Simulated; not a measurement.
Computed results, one entry a study.

```xyz
24
Lattice="2.740 0.000 0.000 -1.370 2.373 0.000 0.000 0.000 66.378" Properties=species:S:1:pos:R:3 subject="Gap series from Tc(0001) / 4.0 Å vacuum / Tc(0001)" method="plane-wave DFT, PBE, PAW files; density and current solved under bias between two reservoirs (Landauer), atoms on ideal sites (and 2 further levels or steps)" program="unnamed code" settings_of_one_run="cutoff 500 eV, 8×8×1 k-mesh, Fermi-Dirac occupations, smearing width 0.1 eV, left face Tc(0001), right face Tc(0001), gap 4 A, plane to plane, PAW set dft" cost="2 runs, 27 min in all on 4 threads of Arm Neoverse V1, shared host (the runs of this entry)" notes="The program’s warnings: xc potential rough in thin density. That is far under a work function; overlap of the surface potentials can’t be assumed to explain it, and resonant states of the two faces may carry the current." i_v_at_0p4_v_gap_4_a="0.1744 G0 per cell" i_v_at_0p4_v_gap_5p5_a="0.03744 G0 per cell" decay_constant_beta_between_the_two_widest_gaps="1.03 Å⁻¹" apparent_barrier_2beta_2_8m_from_the_widest_gaps="1.00 eV"
Tc    0.000    1.582    7.000
Tc    1.370    0.791    9.199
Tc    0.000    1.582   11.398
Tc    1.370    0.791   13.597
Tc    0.000    1.582   15.796
Tc    1.370    0.791   17.995
Tc    0.000    1.582   20.194
Tc    1.370    0.791   22.393
Tc    0.000    1.582   24.592
Tc    1.370    0.791   26.791
Tc    0.000    1.582   28.990
Tc    1.370    0.791   31.189
Tc    1.370    0.791   35.189
Tc    0.000    1.582   37.388
Tc    1.370    0.791   39.587
Tc    0.000    1.582   41.786
Tc    1.370    0.791   43.985
Tc    0.000    1.582   46.184
Tc    1.370    0.791   48.383
Tc    0.000    1.582   50.582
Tc    1.370    0.791   52.781
Tc    0.000    1.582   54.980
Tc    1.370    0.791   57.179
Tc    0.000    1.582   59.378
```

[Logs are printed without paths, hosts, clocks, repeated set-up lines and the standing remarks that a program may print on its own settings, such as how far it seeks lower states.]

[Hosts, paths, dates, database ids (printed as entryN), source tags and the programs' standing remarks are cut or masked in the printed files.]
